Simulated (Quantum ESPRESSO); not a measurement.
# SrW (Pm-3m): what goes wrong in a phonon run

What do faulty inputs do to a phonon run on SrW (Pm-3m)?

Main program and level: Quantum ESPRESSO 7.5; DFT LDA, scalar-relativistic, plane waves, PseudoDojo norm-conserving pseudopotentials.

The structure was built from a prototype and need not be the compound's stable phase.

## Step 1: The structure

Symmetry: Pm-3m, No. 221, cubic system. The conventional cell has a = 3.563 Å, b = 3.563 Å, c = 3.563 Å, α = 90.00°, β = 90.00°, γ = 90.00°. Sr has 8 W at 3.09 Å nearest. Nearest to W lie 8 Sr at 3.09 Å. Farther neighbours are not listed.

As a file:

```cif
data_structure
_symmetry_space_group_name_H-M 'P 1'
_symmetry_Int_Tables_number 1
_cell_length_a 3.5632
_cell_length_b 3.5632
_cell_length_c 3.5632
_cell_angle_alpha 90.000
_cell_angle_beta 90.000
_cell_angle_gamma 90.000
_cell_volume 45.24
loop_
_atom_site_label
_atom_site_type_symbol
_atom_site_fract_x
_atom_site_fract_y
_atom_site_fract_z
_atom_site_occupancy
Sr1 Sr 0.00000 0.00000 0.00000 1
W2 W 0.50000 0.50000 0.50000 1
```

## Step 2: Ground state

Perturbation theory inherits every error of the wavefunctions, so the threshold is set near the limit of the arithmetic. Occupations are smeared.

scf.in reads:

```
&control
   calculation = 'scf'
   prefix = 'x'
   outdir = './tmp'
   pseudo_dir = './pseudo'
   tprnfor = .true.
   tstress = .true.
/
&system
   ibrav = 0
   nat = 2
   ntyp = 2
   ecutwfc = 70.0
   occupations = 'smearing'
   smearing = 'mp'
   degauss = 0.02
/
&electrons
   conv_thr = 1.0d-12
   mixing_beta = 0.7
   electron_maxstep = 100
/
ATOMIC_SPECIES
 Sr     87.6200  Sr.upf
 W     183.8400  W.upf
CELL_PARAMETERS angstrom
     3.563210108    0.000000000    0.000000000
     0.000000000    3.563210108    0.000000000
     0.000000000    0.000000000    3.563210108
ATOMIC_POSITIONS crystal
 Sr     0.000000000   0.000000000   0.000000000
 W      0.500000000   0.500000000   0.500000000
K_POINTS automatic
 8 8 8 0 0 0
```

Started as:

```
> OMP_NUM_THREADS=1 mpirun -n 4 pw.x -nk 4 -in scf.in > scf.out
```

What it wrote:

```text
[banners, grids, parts of the stress and lines that vanish by symmetry left out]
Program PWSCF v.7.5
     Message from routine setup:
     using ibrav=0 with symmetry is DISCOURAGED, use correct ibrav instead
[...]
kinetic-energy cutoff     =      70.0000  Ry
     charge density cutoff     =     280.0000  Ry
     scf convergence threshold =      1.0E-12
[...]
Exchange-correlation= SLA  PW   NOGX NOGC
                           (   1   4   0   0   0   0   0)
[...]
48 Sym. Ops., with inversion, found
[...]
number of k points=    35  Methfessel-Paxton smearing, width (Ry)=  0.0200
[...]
End of self-consistent calculation
[...]
the Fermi energy is    13.5878 ev
!    total energy              =    -220.08101157 Ry
[...]
convergence has been achieved in  12 iterations
[...]
atom    1 type  1   force =     0.00000000    0.00000000    0.00000000
     atom    2 type  2   force =     0.00000000    0.00000000    0.00000000
     Total force =     0.000000     Total SCF correction =     0.000000
[...]
total   stress  (Ry/bohr**3)                   (kbar)     P=        0.04
[...]
XML data file, charge density, pseudopotentials, collected wavefunctions

   JOB DONE.
```

Run time: 9.3 s. Hardware: 4 MPI ranks of Arm Neoverse V1, shared host; 37 s of CPU time.

Read from the output:

| Quantity | Value |
| --- | --- |
| volume per atom | 22.62 Å³ |
| pressure | 0.004 GPa |
| gap on the k-mesh | 0 eV |

The cell stands at 0.004 GPa, close enough for phonons.

## Step 3: Phonons on a q mesh

Linear response treats each wavevector in the unit cell, with no supercell; the 2×2×2 mesh fixes the range of the force constants to be had.

ph.in reads:

```
phonons
&inputph
   prefix = 'x'
   outdir = './tmp'
   fildyn = 'x.dyn'
   tr2_ph = 1.0d-18
   alpha_mix(1) = 0.4
   nmix_ph = 8
   ldisp = .true.
   nq1 = 2
   nq2 = 2
   nq3 = 2
/
```

Started as:

```
> OMP_NUM_THREADS=1 mpirun -n 4 ph.x -nk 4 -in ph.in > ph.out
```

What it wrote:

```text
[banners, grids, parts of the stress and lines that vanish by symmetry left out]
[banner, memory and clock lines left out]
Program PHONON v.7.5

     ./tmp/x.save/

     IMPORTANT: XC functional enforced from input :
     Exchange-correlation= PW
                           (   1   4   0   0   0   0   0)
     Any further DFT definition will be discarded
     Please, verify this is what you really want

     G-vector sticks info

     Reading collected, re-writing distributed wavefunctions in ./tmp/

     Dynamical matrices for ( 2, 2, 2)  uniform grid of q-points
     (   4 q-points):
       N         xq(1)         xq(2)         xq(3)
       1   0.000000000   0.000000000   0.000000000
       2   0.000000000   0.000000000  -0.500000000
       3   0.000000000  -0.500000000  -0.500000000
       4  -0.500000000  -0.500000000  -0.500000000

     Number and degeneracy of irreps per q-point
       N         xq(1)         xq(2)         xq(3)   N irreps
       1   0.000000000   0.000000000   0.000000000       2
        3   3
       2   0.000000000   0.000000000  -0.500000000       4
        1   2   1   2
       3   0.000000000  -0.500000000  -0.500000000       4
        1   1   2   2
       4  -0.500000000  -0.500000000  -0.500000000       2
        3   3

     Calculation of q =    0.0000000   0.0000000   0.0000000

     phonons

     bravais-lattice index     =            0
     lattice parameter (alat)  =       6.7335  a.u.
     unit-cell volume          =     305.2958 (a.u.)^3
     number of atoms/cell      =            2
     number of atomic types    =            2
     kinetic-energy cut-off    =      70.0000  Ry
     charge density cut-off    =     280.0000  Ry
     convergence threshold     =      1.0E-18
     beta                      =       0.4000
     number of iterations used =            8
     Exchange-correlation= PW
                           (   1   4   0   0   0   0   0)

     celldm(1)=    6.73349  celldm(2)=    0.00000  celldm(3)=    0.00000
     celldm(4)=    0.00000  celldm(5)=    0.00000  celldm(6)=    0.00000

     crystal axes: (cart. coord. in units of alat)
               a(1) = (  1.0000  0.0000  0.0000 )
               a(2) = (  0.0000  1.0000  0.0000 )
               a(3) = (  0.0000  0.0000  1.0000 )

     reciprocal axes: (cart. coord. in units 2 pi/alat)
               b(1) = (  1.0000  0.0000  0.0000 )
               b(2) = (  0.0000  1.0000  0.0000 )
               b(3) = (  0.0000  0.0000  1.0000 )

     Atoms inside the unit cell:

     Cartesian axes

     site n.  atom      mass           positions (alat units)
        1  Sr     87.6200   tau(    1) = (    0.00000    0.00000    0.00000  )
        2  W     183.8400   tau(    2) = (    0.50000    0.50000    0.50000  )

     Computing dynamical matrix for
                    q = (   0.0000000   0.0000000   0.0000000 )

     49 Sym.Ops. (with q -> -q+G )

     G cutoff =  321.5725  (  24111 G-vectors)     FFT grid: ( 36, 36, 36)

     number of k points=    35  Methfessel-Paxton smearing, width (Ry)=  0.0200

     PseudoPot. # 1 for Sr read from file:
     ./pseudo/Sr.upf
     Pseudo is Norm-conserving + core correction, Zval = 10.0
     Using radial grid of 1812 points,  6 beta functions with:
                l(1) =   0
                l(2) =   0
                l(3) =   1
                l(4) =   1
                l(5) =   2
                l(6) =   2

     PseudoPot. # 2 for W  read from file:
     ./pseudo/W.upf
     Pseudo is Norm-conserving + core correction, Zval = 14.0
     Using radial grid of 1380 points,  8 beta functions with:
                l(1) =   0
                l(2) =   0
                l(3) =   1
                l(4) =   1
                l(5) =   2
                l(6) =   2
                l(7) =   3
                l(8) =   3

     Mode symmetry, O_h (m-3m)  point group:

     Atomic displacements:
     There are    2 irreducible representations

     Representation     1      3 modes -  To be done

     Representation     2      3 modes -  To be done

     Alpha used in Ewald sum =   2.7000

     Representation #   1 modes #   1   2   3

     Self-consistent Calculation
      iter #   1   av.it.:   7.1
      thresh= 1.000E-02 alpha_mix =  0.400 |ddv_scf|^2 =  4.459E-06
      iter #   2   av.it.:  11.5
      thresh= 2.112E-04 alpha_mix =  0.400 |ddv_scf|^2 =  5.608E-08
      iter #   3   av.it.:  11.6
      thresh= 2.368E-05 alpha_mix =  0.400 |ddv_scf|^2 =  6.779E-09
      iter #   4   av.it.:  11.8
      thresh= 8.234E-06 alpha_mix =  0.400 |ddv_scf|^2 =  2.612E-10
      iter #   5   av.it.:  12.6
      thresh= 1.616E-06 alpha_mix =  0.400 |ddv_scf|^2 =  1.473E-12
      iter #   6   av.it.:  12.7
      thresh= 1.214E-07 alpha_mix =  0.400 |ddv_scf|^2 =  1.146E-13
      iter #   7   av.it.:  12.7
      thresh= 3.386E-08 alpha_mix =  0.400 |ddv_scf|^2 =  9.130E-15
      iter #   8   av.it.:  13.0
      thresh= 9.555E-09 alpha_mix =  0.400 |ddv_scf|^2 =  4.121E-17
      iter #   9   av.it.:  12.2
      thresh= 6.420E-10 alpha_mix =  0.400 |ddv_scf|^2 =  2.307E-18
      iter #  10   av.it.:  12.4
      thresh= 1.519E-10 alpha_mix =  0.400 |ddv_scf|^2 =  2.867E-20

     End of self-consistent calculation

     Convergence has been achieved

     Representation #   2 modes #   4   5   6

     Self-consistent Calculation
      iter #   1   av.it.:   6.0
      thresh= 1.000E-02 alpha_mix =  0.400 |ddv_scf|^2 =  1.298E-06
      iter #   2   av.it.:  11.2
      thresh= 1.139E-04 alpha_mix =  0.400 |ddv_scf|^2 =  2.562E-08
      iter #   3   av.it.:  11.3
      thresh= 1.601E-05 alpha_mix =  0.400 |ddv_scf|^2 =  3.761E-09
      iter #   4   av.it.:  11.7
      thresh= 6.133E-06 alpha_mix =  0.400 |ddv_scf|^2 =  1.908E-10
[...]
End of self-consistent calculation

     Convergence has been achieved

     Number of q in the star =    1
     List of q in the star:
          1   0.000000000   0.000000000   0.000000000

     Diagonalizing the dynamical matrix

     q = (    0.000000000   0.000000000   0.000000000 )

 **************************************************************************
     freq (    1) =      -0.023075 [THz] =      -0.769711 [cm-1]
     freq (    2) =      -0.023075 [THz] =      -0.769711 [cm-1]
     freq (    3) =      -0.023075 [THz] =      -0.769711 [cm-1]
     freq (    4) =       5.077679 [THz] =     169.373154 [cm-1]
     freq (    5) =       5.077679 [THz] =     169.373154 [cm-1]
     freq (    6) =       5.077679 [THz] =     169.373154 [cm-1]
 **************************************************************************

     Mode symmetry, O_h (m-3m)  point group:

     freq (   1-   3) =         -0.8  [cm-1]   --> T_1u G_15  G_4- I
     freq (   4-   6) =        169.4  [cm-1]   --> T_1u G_15  G_4- I

     Calculation of q =    0.0000000   0.0000000  -0.5000000
     [... set-up and bands at k+q left out ...]

     Mode symmetry, D_4h(4/mmm) point group:

     Atomic displacements:
     There are    4 irreducible representations

     Representation     1      1 modes -  To be done

     Representation     2      2 modes -  To be done

     Representation     3      1 modes -  To be done

     Representation     4      2 modes -  To be done

     Message from routine init_vloc:
     Interpolation table for Vloc re-allocated

     Alpha used in Ewald sum =   2.7000

     Representation #   1 mode #   1

     Self-consistent Calculation

[...]
End of self-consistent calculation

     Convergence has been achieved

     Representation #   2 modes #   2   3

     Self-consistent Calculation

[...]
End of self-consistent calculation

     Convergence has been achieved

     Representation #   3 mode #   4

     Self-consistent Calculation

[...]
End of self-consistent calculation

     Convergence has been achieved

     Representation #   4 modes #   5   6

     Self-consistent Calculation

[...]
End of self-consistent calculation

     Convergence has been achieved

     Number of q in the star =    3
     List of q in the star:
          1   0.000000000   0.000000000  -0.500000000
          2   0.000000000  -0.500000000   0.000000000
          3  -0.500000000   0.000000000   0.000000000

     Diagonalizing the dynamical matrix

     q = (    0.000000000   0.000000000  -0.500000000 )

 **************************************************************************
     freq (    1) =      -3.298403 [THz] =    -110.022873 [cm-1]
     freq (    2) =       2.313192 [THz] =      77.159781 [cm-1]
     freq (    3) =       2.313192 [THz] =      77.159781 [cm-1]
     freq (    4) =       3.852611 [THz] =     128.509279 [cm-1]
     freq (    5) =       3.852611 [THz] =     128.509279 [cm-1]
     freq (    6) =       5.096573 [THz] =     170.003376 [cm-1]
 **************************************************************************

     Mode symmetry, D_4h(4/mmm) point group:

     freq (   1-   1) =       -110.0  [cm-1]   --> A_1g X_1  M_1
     freq (   2-   3) =         77.2  [cm-1]   --> E_g  X_5  M_5
     freq (   4-   5) =        128.5  [cm-1]   --> E_u  X_5' M_5'
     freq (   6-   6) =        170.0  [cm-1]   --> A_2u X_4' M_4'

     Calculation of q =    0.0000000  -0.5000000  -0.5000000
     [... set-up and bands at k+q left out ...]

     Mode symmetry, D_4h(4/mmm) point group:

     Atomic displacements:
     There are    4 irreducible representations

     Representation     1      1 modes -  To be done

     Representation     2      1 modes -  To be done

     Representation     3      2 modes -  To be done

     Representation     4      2 modes -  To be done

     Alpha used in Ewald sum =   2.7000

     Representation #   1 mode #   1

     Self-consistent Calculation

[...]
End of self-consistent calculation

     Convergence has been achieved

     Representation #   2 mode #   2

     Self-consistent Calculation

[...]
End of self-consistent calculation

     Convergence has been achieved

     Representation #   3 modes #   3   4

     Self-consistent Calculation

[...]
End of self-consistent calculation

     Convergence has been achieved

     Representation #   4 modes #   5   6

     Self-consistent Calculation

[...]
End of self-consistent calculation

     Convergence has been achieved

     Number of q in the star =    3
     List of q in the star:
          1   0.000000000  -0.500000000  -0.500000000
          2  -0.500000000  -0.500000000   0.000000000
          3  -0.500000000   0.000000000  -0.500000000

     Diagonalizing the dynamical matrix

     q = (    0.000000000  -0.500000000  -0.500000000 )

 **************************************************************************
     freq (    1) =      -3.710036 [THz] =    -123.753465 [cm-1]
     freq (    2) =      -3.710036 [THz] =    -123.753465 [cm-1]
     freq (    3) =       2.687501 [THz] =      89.645392 [cm-1]
     freq (    4) =       2.755364 [THz] =      91.909063 [cm-1]
     freq (    5) =       5.214462 [THz] =     173.935745 [cm-1]
     freq (    6) =       5.214462 [THz] =     173.935745 [cm-1]
 **************************************************************************

     Mode symmetry, D_4h(4/mmm) point group:

     freq (   1-   2) =       -123.8  [cm-1]   --> E_u  X_5' M_5'
     freq (   3-   3) =         89.6  [cm-1]   --> A_2u X_4' M_4'
     freq (   4-   4) =         91.9  [cm-1]   --> B_1u X_2' M_2'
     freq (   5-   6) =        173.9  [cm-1]   --> E_u  X_5' M_5'

     Calculation of q =   -0.5000000  -0.5000000  -0.5000000
     [... set-up and bands at k+q left out ...]

     Mode symmetry, O_h (m-3m)  point group:

     Atomic displacements:
     There are    2 irreducible representations

     Representation     1      3 modes -  To be done

     Representation     2      3 modes -  To be done

     Alpha used in Ewald sum =   2.7000

     Representation #   1 modes #   1   2   3

     Self-consistent Calculation

[...]
End of self-consistent calculation

     Convergence has been achieved

     Representation #   2 modes #   4   5   6

     Self-consistent Calculation

[...]
iter #   4   av.it.:  11.5
      thresh= 9.764E-06 alpha_mix =  0.400 |ddv_scf|^2 =  3.580E-10

      iter #   5   av.it.:  12.2
      thresh= 1.892E-06 alpha_mix =  0.400 |ddv_scf|^2 =  5.081E-12

      iter #   6   av.it.:  12.1
      thresh= 2.254E-07 alpha_mix =  0.400 |ddv_scf|^2 =  4.325E-13

      iter #   7   av.it.:  12.4
      thresh= 6.577E-08 alpha_mix =  0.400 |ddv_scf|^2 =  4.151E-15

      iter #   8   av.it.:  13.2
      thresh= 6.443E-09 alpha_mix =  0.400 |ddv_scf|^2 =  1.619E-17

      iter #   9   av.it.:  12.1
      thresh= 4.023E-10 alpha_mix =  0.400 |ddv_scf|^2 =  4.322E-18

      iter #  10   av.it.:  12.8
      thresh= 2.079E-10 alpha_mix =  0.400 |ddv_scf|^2 =  2.248E-20

     End of self-consistent calculation

     Convergence has been achieved

     Number of q in the star =    1
     List of q in the star:
          1  -0.500000000  -0.500000000  -0.500000000

     Diagonalizing the dynamical matrix

     q = (   -0.500000000  -0.500000000  -0.500000000 )

 **************************************************************************
     freq (    1) =      -3.233623 [THz] =    -107.862052 [cm-1]
     freq (    2) =      -3.233623 [THz] =    -107.862052 [cm-1]
     freq (    3) =      -3.233623 [THz] =    -107.862052 [cm-1]
     freq (    4) =       4.458826 [THz] =     148.730428 [cm-1]
     freq (    5) =       4.458826 [THz] =     148.730428 [cm-1]
     freq (    6) =       4.458826 [THz] =     148.730428 [cm-1]
 **************************************************************************

     Mode symmetry, O_h (m-3m)  point group:

     freq (   1-   3) =       -107.9  [cm-1]   --> T_2g G_25' G_5+
     freq (   4-   6) =        148.7  [cm-1]   --> T_1u G_15  G_4-


[key lines of the parts left out:]
the Fermi energy is    13.5878 ev
```

The job ended after 12 min (4 MPI ranks; 49 min of CPU time).

This step gave:

```yaml
largest_acoustic_frequency_at_the_zone_centre_before_the_sum_rule: -0.77 cm⁻¹
highest_optical_zone_centre_mode_no_lo_to_term: 169.4 cm⁻¹
lowest_optical_zone_centre_mode: 169.4 cm⁻¹
lowest_mode_on_the_q_mesh_acoustic_ones_at_the_zone_centre_apart: -123.8 cm⁻¹
```

Frequencies (cm⁻¹) at each irreducible wavevector; negative means imaginary. Frequencies by wavevector:

| q (fractions) | star | mode 1 | mode 2 | mode 3 | mode 4 | mode 5 | mode 6 |
| --- | --- | --- | --- | --- | --- | --- | --- |
| 0 0 0 | 1 | -0.77 | -0.77 | -0.77 | 169.4 | 169.4 | 169.4 |
| 0 0 -0.5 | 3 | -110 | 77.16 | 77.16 | 128.5 | 128.5 | 170 |
| 0 -0.5 -0.5 | 3 | -123.8 | -123.8 | 89.65 | 91.91 | 173.9 | 173.9 |
| -0.5 -0.5 -0.5 | 1 | -107.9 | -107.9 | -107.9 | 148.7 | 148.7 | 148.7 |

The acoustic modes at Γ come out as far as 0.8 cm⁻¹ from zero, where they should vanish, a small numerical error.

## Step 4: Response at one wavevector: a needlessly tight threshold

It starts from a fresh copy of the ground state of step 2.

ph.in reads:

```
phonons
&inputph
   prefix = 'x'
   outdir = './tmp'
   fildyn = 'b.dyn'
   tr2_ph = 1.0d-30
   alpha_mix(1) = 0.4
   nmix_ph = 8
   niter_ph = 50
/
0.500000000000 0.000000000000 0.000000000000
```

What it wrote:

```text
[banners, grids, parts of the stress and lines that vanish by symmetry left out]
[banner, memory and clock lines left out]
Program PHONON v.7.5

[...]
Exchange-correlation= PW
                           (   1   4   0   0   0   0   0)
[...]
kinetic-energy cutoff     =      70.0000  Ry
     charge density cutoff     =     280.0000  Ry
     Exchange-correlation= PW
                           (   1   4   0   0   0   0   0)
[...]
48 Sym. Ops., with inversion, found
[...]
number of k points=   150  Methfessel-Paxton smearing, width (Ry)=  0.0200
[...]
End of band structure calculation
[...]
the Fermi energy is    13.5878 ev
[...]
kinetic-energy cut-off    =      70.0000  Ry
     charge density cut-off    =     280.0000  Ry
     convergence threshold     =      1.0E-30
[...]
Exchange-correlation= PW
                           (   1   4   0   0   0   0   0)
[...]
q = (   0.5000000   0.0000000   0.0000000 )
     17 Sym.Ops. (with q -> -q+G )
     G cutoff =  321.5725  (  24111 G-vectors)     FFT grid: ( 36, 36, 36)
     number of k points=   150  Methfessel-Paxton smearing, width (Ry)=  0.0200
[...]
Mode symmetry, D_4h(4/mmm) point group:
[...]
Representation #   1 mode #   1
[...]
End of self-consistent calculation
     Convergence has been achieved
     Representation #   2 modes #   2   3
[...]
End of self-consistent calculation
     Convergence has been achieved
     Representation #   3 mode #   4
[...]
[... iterations left out ...]
      iter #   4   av.it.:   7.3
      thresh= 3.902E-03 alpha_mix =  0.400 |ddv_scf|^2 =  1.758E-05
```

Run time: 4 min. Hardware: 4 MPI ranks.

The run was cut off at its time limit.

The fault: a needlessly tight threshold.

The extra iterations cost time; the tr2_ph of the sound run is enough.

(Part 1 of 2 ends here.)

[Host names and launcher messages were left out of these logs when they were recorded.]

[Logs are printed without paths, hosts, clocks, repeated set-up lines and the standing remarks that a program may print on its own settings, such as how far it seeks lower states.]

[Hosts, paths, dates, database ids (printed as entryN), source tags and the programs' standing remarks are cut or masked in the printed files.]
